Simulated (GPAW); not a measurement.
## BaBr2 (2H monolayer): G0W0 on several meshes in GPAW

Aim: the GW shift of BaBr2 (2H monolayer) against the k mesh.

Method: PBE and many-body steps on it, plane waves, in GPAW 26.7.0.

## 1. Starting point

The cell holds 3 atoms: 1 Ba and 2 Br. Cell: a = 4.687 Å, b = 4.687 Å, c = 15.200 Å, α = 90.0°, β = 90.0°, γ = 120.0°. Vacuum lies along c.

As a file:

```cif
data_structure
_symmetry_space_group_name_H-M 'P 1'
_symmetry_Int_Tables_number 1
_cell_length_a 4.6868
_cell_length_b 4.6868
_cell_length_c 15.2000
_cell_angle_alpha 90.000
_cell_angle_beta 90.000
_cell_angle_gamma 120.000
_cell_volume 289.15
loop_
_atom_site_label
_atom_site_type_symbol
_atom_site_fract_x
_atom_site_fract_y
_atom_site_fract_z
_atom_site_occupancy
Ba1 Ba 0.33333 0.66667 0.50000 1
Br2 Br 0.66667 0.33333 0.62113 1
Br3 Br 0.66667 0.33333 0.37887 1
```

The structure was relaxed with PBE. The runs that relaxed it are not among those shown. Spin-orbit coupling is left out unless a step names it.

## 2. Empty states on the mesh, 6×6×1 mesh, 479 bands

This step: GPAW 26.7.0; DFT, PBE, plane waves, PAW.

The sums over transitions need many empty states on a uniform mesh; this step solves for them.

run.py

```python
import json
import numpy as np
from gpaw.mpi import world
from gpaw import GPAW

calc = GPAW('gs.gpw').fixed_density(kpts={'size': (6, 6, 1), 'gamma': True},
    parallel={'domain': 1, 'band': 1},
    txt='nscf.txt')
calc.diagonalize_full_hamiltonian(nbands=479)
calc.write('full.gpw', mode='all')
res = {}
kpts = calc.get_ibz_k_points()
res['kpts'] = kpts
res['eigenvalues'] = [calc.get_eigenvalues(kpt=k) for k in range(len(kpts))]
res['n_electrons'] = calc.get_number_of_electrons()

if world.rank == 0:
    with open('result.json', 'w') as f:
        json.dump(res, f, default=lambda x: x.tolist())
```

Command:

```console
> mpirun -n 7 gpaw python run.py
```

Numbers of over 12 decimals in the logs are rounded to 6 here.

What it wrote:

```text
Diagonalizing LCAO Hamiltonian
Converting LCAO to pw mode
convergence criteria:
- Maximum integral of absolute [eigenst]ate change: 4e-08 eV^2 / valence electron
maximum number of iterations: 100

SCF iterations
|iter     |     time |      energy | eigst |  dens |
|iter:   1|  |             | +1.26 |       |
|iter:   2|  |             | +0.17 |       |
|iter:   3|  |             | -0.89 |       |
[...]
|iter:  12|  |             | -6.92 |       |
|iter:  13|  |             | -7.32 |       |
|iter:  14|  |             | -7.63c|       |
SCF steps: 14
  __  _  _
 | _ |_)|_||  |
 |__||  | ||/\| - 26.7.0

Input parameters:
  mode=PW(ecut=450.000000),
  convergence={'density': 1e-06, 'bands': -3},
  gpts=array([24, 24, 75]),
  kpts=MonkhorstPack(size=(6, 6, 1), gamma=True),
  maxiter=100,
  nbands=19,
  occupations=Occupations(name='fermi-dirac', width=0.001, fixmagmom=False),
  parallel={'domain': 1, 'band': 1},
  xc=XC(name='PBE')
Matrix size: 6287x6287
# Writing to full.gpw (mode='all')
  [... matrices ...]

timing:  # [seconds]
  Total: 229.324  # ━━━━━━━━━━━━━━━━━━━━━━━━━━━━━━━━━━━━━━━━━━━━━━━━━━━━━━━━━
```

Elapsed: 3.9 min, on 7 MPI ranks of Arm Neoverse V1, shared host; peak memory 18 GiB.

This step gave:

| Quantity | Value |
| --- | --- |
| gap | 4.219 eV |
| k of the valence top | 0.1667, 0, 0 |
| k of the conduction bottom | 0.5, 0.5, 0 |
| least direct gap | 4.281 eV |
| k points computed | 7 |
| lowest point of the top converged band, above the valence top | 80.8830 eV |

On this mesh the gap is 4.219 eV.

## 3. 6×6×1

G0W0 replaces the xc potential by the self-energy, built once from these orbitals. Only a window of levels is corrected, while the sums run over the empty bands that the input names.

This step: G0W0 on PBE, plane waves, PAW.

run.py

```python
import json
import numpy as np
from gpaw.mpi import world
from gpaw.response.g0w0 import G0W0

gw = G0W0('full.gpw',
    filename='gw',
    kpts=[0, 1, 3, 6],
    bands=(10, 14),
    ecut=48,
    nbands=218,
    truncation='2D',
    integrate_gamma='sphere',
    q0_correction=True,
    frequencies={'type': 'nonlinear', 'domega0': 0.15, 'omega2': 15.0},
    eta=0.1,
    nblocksmax=True)
gw.calculate()
res = {mode: {k: v for k, v in r.items() if k != 'sigma_eskwn'}
       for mode, r in gw.all_results.items()}

if world.rank == 0:
    with open('result.json', 'w') as f:
        json.dump(res, f, default=lambda x: x.tolist())
```

Command:

```console
> mpirun -n 8 gpaw python run.py
```

What it wrote:

```text
Using integrator: PointIntegrator
NonLinearFrequencyDescriptor(from 0.000 to 76.710 eV, 165 points)
Nonperiodic BCs:  [False False  True]
Using integrator: PointIntegrator
NonLinearFrequencyDescriptor(from 0.000 to 76.710 eV, 165 points)
Nonperiodic BCs:  [False False  True]
Applying analytical 2D correction to W:
    Evaluating Gamma point contribution to W on a 21x21x1 grid
  ___  _ _ _
 |   || | | |
 | | || | | |
 |__ ||_____|
 |___|

BZ k-points: Symmetries present (total): 12

  [... matrices ...]
36 k-points: 6 x 6 x 1 Monkhorst-Pack grid + [1/12,1/12,0.000000]
7 k-points in the irreducible part of the Brillouin zone
       k-points in crystal coordinates                weights
   0:     0.00000000    0.00000000    0.00000000          1/36
   1:     0.16666667    0.00000000    0.00000000          6/36
   2:     0.33333333   -0.16666667    0.00000000          6/36
   3:     0.33333333    0.00000000    0.00000000          6/36
   4:     0.33333333    0.33333333    0.00000000          2/36
   5:     0.50000000    0.33333333    0.00000000         12/36
   6:     0.50000000    0.50000000    0.00000000          3/36

Distributing spins, k-points and bands (1 x 4 x 4) over 1 process
Number of blocks: 8

Quasi particle states:
k-points (IBZ indices): [0, 1, 3, 6]
Band range: (10, 14)
  [... matrices ...]
Computational parameters:
Plane wave cut-off: 48 eV
Number of bands: 218
Coulomb cutoff: 2D
Broadening: 0.1 eV

fxc modes: GW
Kernel: RPA
Using full-frequency real axis integration
Summing all q:

Calculating screened Coulomb potential
2D Coulomb truncation
NonLinearFrequencyDescriptor(from 0.000 to 76.710 eV, 165 points)
Removing empty qpoint cache files...

Calculating chi0 body with:
    Ground state adapter containing:
    Number of spins: 1
    Number of kpoints: 36
    Number of irreducible kpoints: 7
    Number of completely occupied states: 12
    Number of partially occupied states: 12
    Occupied states memory: 7.91015625 M / cpu

    Linear response parametrization:
    q_c: [1.3877787807814457e-17, 1.3877787807814457e-17, 0.0]
    Number of frequency points: 165
    Planewave cutoff: 48.0
    Number of bands: 218
    Number of planewaves: 227
    Broadening (eta): 0.1
    comm.size: 8
    kncomm.size: 1
    blockcomm.size: 8

    Memory estimate of potentially large arrays:
        chi0_wGG: 16.216822 M / cpu
Integrating chi0 body.

Symmetries of q_c:
    Direct symmetries (Uq -> q): 12
    Indirect symmetries (TUq -> q): 12
In total 24 allowed symmetries.

  [... matrices ...]
7 groups of equivalent kpoints. 80.555556% reduction.

Integral kind: spectral function
Integrating chi0 head and wings.

Symmetries of q_c:
    Direct symmetries (Uq -> q): 12
    Indirect symmetries (TUq -> q): 12
In total 24 allowed symmetries.

  [... matrices ...]
7 groups of equivalent kpoints. 80.555556% reduction.

Integral kind: spectral function wings

Calculating chi0 body with:
    Ground state adapter containing:
    Number of spins: 1
    Number of kpoints: 36
    Number of irreducible kpoints: 7
    Number of completely occupied states: 12
    Number of partially occupied states: 12
[... the further q-points ...]

Results:
f:      Occupation numbers
eps:     KS-eigenvalues [eV]
vxc:     KS vxc [eV]
exx:     Exact exchange [eV]
sigma:   Self-energies [eV]
dsigma:  Self-energy derivatives
Z:       Renormalization factors
qp:      QP-energies [eV]

k-point 0 (0): (0.000, 0.000, 0.000)                GW
band       f     eps     vxc     exx   sigma  dsigma       Z      qp
                                                                   GW
  10   1.000  -4.245 -15.212 -19.008   1.787  -0.238   0.808  -5.867
  11   1.000  -3.723 -15.221 -19.005   1.770  -0.237   0.808  -5.350
  12   0.000   0.621  -7.555  -4.111  -2.415  -0.163   0.860   1.506
  13   0.000   1.575 -10.465  -5.897  -2.713  -0.194   0.838   3.128

k-point 1 (1): (0.167, 0.000, 0.000)                GW
band       f     eps     vxc     exx   sigma  dsigma       Z      qp
                                                                   GW
  10   1.000  -4.320 -15.064 -18.876   1.783  -0.242   0.805  -5.953
  11   1.000  -3.703 -15.393 -19.167   1.779  -0.234   0.810  -5.319
[...]
k-point 2 (3): (0.333, 0.000, 0.000)                GW
band       f     eps     vxc     exx   sigma  dsigma       Z      qp
                                                                   GW
[...]
k-point 3 (6): (0.500, 0.500, 0.000)                GW
band       f     eps     vxc     exx   sigma  dsigma       Z      qp
                                                                   GW
[...]
11   1.000  -3.768 -15.401 -19.198   1.793  -0.246   0.802  -5.375
  12   0.000   0.516  -9.099  -5.066  -2.566  -0.171   0.854   1.769
  13   0.000   2.213 -10.442  -5.979  -2.627  -0.191   0.839   3.755
```

Elapsed: 1.7 min, on 8 MPI ranks; peak memory 3.5 GiB.

This step gave:

- G0W0 gap on the mesh: 6.825 eV
- least direct G0W0 gap on the computed points: 6.856 eV
- Z at the valence top: 0.8102
- Z at the conduction bottom: 0.8597
- starting gap on the mesh: 4.219 eV
- k of the valence top: 0.1667, 0, 0
- k of the conduction bottom: 0, 0, 0

The gap on the mesh goes from 4.22 eV to 6.83 eV, a correction of +2.61 eV.

## 4. Empty states on the mesh, 3×3×1 mesh, 228 bands

This step: DFT, PBE, plane waves, PAW.

run.py

```python
import json
import numpy as np
from gpaw.mpi import world
from gpaw import GPAW

calc = GPAW('gs.gpw').fixed_density(kpts={'size': (3, 3, 1), 'gamma': True},
    nbands=266,
    convergence={'bands': 228},
    txt='nscf.txt')
calc.write('full.gpw', mode='all')
res = {}
kpts = calc.get_ibz_k_points()
res['kpts'] = kpts
res['eigenvalues'] = [calc.get_eigenvalues(kpt=k) for k in range(len(kpts))]
res['n_electrons'] = calc.get_number_of_electrons()

if world.rank == 0:
    with open('result.json', 'w') as f:
        json.dump(res, f, default=lambda x: x.tolist())
```

Command:

```console
> mpirun -n 8 gpaw python run.py
```

What it wrote:

```text
Diagonalizing LCAO Hamiltonian
Converting LCAO to pw mode
convergence criteria:
- Maximum integral of absolute [eigenst]ate change: 4e-08 eV^2 / valence electron
maximum number of iterations: 100

SCF iterations
|iter     |     time |      energy | eigst |  dens |
|iter:   1|  |             | +4.39 |       |
|iter:   2|  |             | +3.17 |       |
|iter:   3|  |             | +2.07 |       |
[...]
|iter:  13|  |             | -6.70 |       |
|iter:  14|  |             | -7.18 |       |
|iter:  15|  |             | -7.54c|       |
SCF steps: 15
  __  _  _
 | _ |_)|_||  |
 |__||  | ||/\| - 26.7.0

Input parameters:
  mode=PW(ecut=450.000000),
  convergence={'bands': 228},
  gpts=array([24, 24, 75]),
  kpts=MonkhorstPack(size=(3, 3, 1), gamma=True),
  maxiter=100,
  nbands=266,
  occupations=Occupations(name='fermi-dirac', width=0.001, fixmagmom=False),
  parallel={},
  xc=XC(name='PBE')
# Writing to full.gpw (mode='all')
  [... matrices ...]

timing:  # [seconds]
  Total: 0.080  # ━━━━━━━━━━━━━━━━━━━━━━━━━━━━━━━━━━━━━━━━━━━━━━━━━━━━━━━━━━━
```

It took 33 s on 8 MPI ranks; peak memory 1.5 GiB; 4.4 min of CPU time.

This step gave:

```
gap                                                           : 4.268 eV
k of the valence top                                          : 0, 0, 0
k of the conduction bottom                                    : 0.3333, 0, 0
least direct gap                                              : 4.281 eV
k points computed                                             : 3
lowest point of the top converged band, above the valence top : 49.59 eV
```

On this mesh the gap is 4.268 eV.

## 5. 3×3×1

This step: G0W0 on PBE, plane waves, PAW.

run.py

```python
import json
import numpy as np
from gpaw.mpi import world
from gpaw.response.g0w0 import G0W0

gw = G0W0('full.gpw',
    filename='gw',
    kpts=[0, 1],
    bands=(10, 14),
    ecut=48,
    nbands=218,
    truncation='2D',
    integrate_gamma='sphere',
    q0_correction=True,
    frequencies={'type': 'nonlinear', 'domega0': 0.15, 'omega2': 15.0},
    eta=0.1,
    nblocksmax=True)
gw.calculate()
res = {mode: {k: v for k, v in r.items() if k != 'sigma_eskwn'}
       for mode, r in gw.all_results.items()}

if world.rank == 0:
    with open('result.json', 'w') as f:
        json.dump(res, f, default=lambda x: x.tolist())
```

Command:

```console
> mpirun -n 8 gpaw python run.py
```

What it wrote:

```text
Using integrator: PointIntegrator
NonLinearFrequencyDescriptor(from 0.000 to 75.270 eV, 164 points)
Nonperiodic BCs:  [False False  True]
Using integrator: PointIntegrator
NonLinearFrequencyDescriptor(from 0.000 to 75.270 eV, 164 points)
Nonperiodic BCs:  [False False  True]
Applying analytical 2D correction to W:
    Evaluating Gamma point contribution to W on a 41x41x1 grid
  ___  _ _ _
 |   || | | |
 | | || | | |
 |__ ||_____|
 |___|

BZ k-points: Symmetries present (total): 12

  [... matrices ...]
9 k-points: 3 x 3 x 1 Monkhorst-Pack grid
3 k-points in the irreducible part of the Brillouin zone
       k-points in crystal coordinates                weights
   0:     0.00000000    0.00000000    0.00000000          1/9
   1:     0.33333333    0.00000000    0.00000000          6/9
   2:     0.33333333    0.33333333    0.00000000          2/9

Distributing spins, k-points and bands (1 x 2 x 4) over 1 process
Number of blocks: 8

Quasi particle states:
k-points (IBZ indices): [0, 1]
Band range: (10, 14)
  [... matrices ...]
Computational parameters:
Plane wave cut-off: 48 eV
Number of bands: 218
Coulomb cutoff: 2D
Broadening: 0.1 eV

fxc modes: GW
Kernel: RPA
Using full-frequency real axis integration
Summing all q:

Calculating screened Coulomb potential
2D Coulomb truncation
NonLinearFrequencyDescriptor(from 0.000 to 75.270 eV, 164 points)
Removing empty qpoint cache files...

Calculating chi0 body with:
    Ground state adapter containing:
    Number of spins: 1
    Number of kpoints: 9
    Number of irreducible kpoints: 3
    Number of completely occupied states: 12
    Number of partially occupied states: 12
    Occupied states memory: 7.91015625 M / cpu

    Linear response parametrization:
    q_c: [0.0, 0.0, 0.0]
    Number of frequency points: 164
    Planewave cutoff: 48.0
    Number of bands: 218
    Number of planewaves: 227
    Broadening (eta): 0.1
    comm.size: 8
    kncomm.size: 1
    blockcomm.size: 8

    Memory estimate of potentially large arrays:
        chi0_wGG: 16.118538 M / cpu
Integrating chi0 body.

Symmetries of q_c:
    Direct symmetries (Uq -> q): 12
    Indirect symmetries (TUq -> q): 12
In total 24 allowed symmetries.

  [... matrices ...]
3 groups of equivalent kpoints. 66.666667% reduction.

Integral kind: spectral function
Integrating chi0 head and wings.

Symmetries of q_c:
    Direct symmetries (Uq -> q): 12
    Indirect symmetries (TUq -> q): 12
In total 24 allowed symmetries.

  [... matrices ...]
3 groups of equivalent kpoints. 66.666667% reduction.

Integral kind: spectral function wings

Calculating chi0 body with:
    Ground state adapter containing:
    Number of spins: 1
    Number of kpoints: 9
    Number of irreducible kpoints: 3
    Number of completely occupied states: 12
    Number of partially occupied states: 12
    Occupied states memory: 7.91015625 M / cpu

[... the further q-points ...]

Results:
f:      Occupation numbers
eps:     KS-eigenvalues [eV]
vxc:     KS vxc [eV]
exx:     Exact exchange [eV]
sigma:   Self-energies [eV]
dsigma:  Self-energy derivatives
Z:       Renormalization factors
qp:      QP-energies [eV]

k-point 0 (0): (0.000, 0.000, 0.000)                GW
band       f     eps     vxc     exx   sigma  dsigma       Z      qp
                                                                   GW
  10   1.000  -4.245 -15.212 -19.014   1.861  -0.220   0.820  -5.835
  11   1.000  -3.723 -15.221 -19.003   1.813  -0.224   0.817  -5.331
  12   0.000   0.621  -7.555  -4.087  -2.503  -0.159   0.862   1.453
[...]
k-point 1 (1): (0.333, 0.000, 0.000)                GW
band       f     eps     vxc     exx   sigma  dsigma       Z      qp
                                                                   GW
[...]
12   0.000   0.545  -9.144  -5.048  -2.650  -0.173   0.852   1.778
  13   0.000   2.029 -10.069  -5.712  -2.648  -0.197   0.836   3.457
```

Elapsed: 23 s, on 8 MPI ranks; peak memory 3.2 GiB.

Numbers from this step:

```yaml
g0w0_gap_on_the_points_computed: 6.748 eV
least_direct_g0w0_gap_on_the_computed_points: 6.784 eV
z_at_the_valence_top: 0.8029
z_at_the_conduction_bottom: 0.8624
starting_gap_on_the_mesh: 4.268 eV
k_of_the_valence_top: 0.3333, 0, 0
k_of_the_conduction_bottom: 0, 0, 0
```

Against G0W0 in GPAW (6×6×1 mesh, 218 bands, screening to 48 eV, full frequency, Hilbert transform), the gap moves by −0.077 eV.

## 6. The runs together

Times are wall times on 8 MPI ranks of Arm Neoverse V1, shared host, good to a factor of about two.

```tsv
run	mesh	bands	screening cutoff (eV)	DFT gap (eV)	gap on the mesh (eV)	direct (eV)	time
6×6×1	6×6×1	218	48	4.219	6.825	6.856	1.7 min
3×3×1	3×3×1	218	48	4.268	6.748	6.784	23 s
```

## 7. Results

| Quantity | Value |
| --- | --- |
| 6×6×1 | 6.825 eV |
| 3×3×1 | 6.748 eV |
| known limits | not at the basis limit; no spin-orbit coupling |

What this shows: 3×3×1: −0.077 eV against 6×6×1, +0.049 eV of it in the start. Bands and cutoff are finite, so the gap is not at the basis limit. The miss can reach some tenths of an eV and take either sign; the mesh is an error of its own. These stock PAW sets were not made for GW; the filled d or f shell of Br lies in the frozen core, which bears on start and correction. The many-body steps are scalar-relativistic: spin-orbit coupling is not in them.

[Paths, hosts, dates, memory and timing lines, banners, echoed tables and standing remarks are left out of the program output.]

[Logs are printed without paths, hosts, clocks, repeated set-up lines and the standing remarks that a program may print on its own settings, such as how far it seeks lower states.]

[Runs of the session that timed out or met a known fault of the program may be left out.]

[Hosts, paths, dates, database ids (printed as entryN), source tags and the programs' standing remarks are cut or masked in the printed files.]
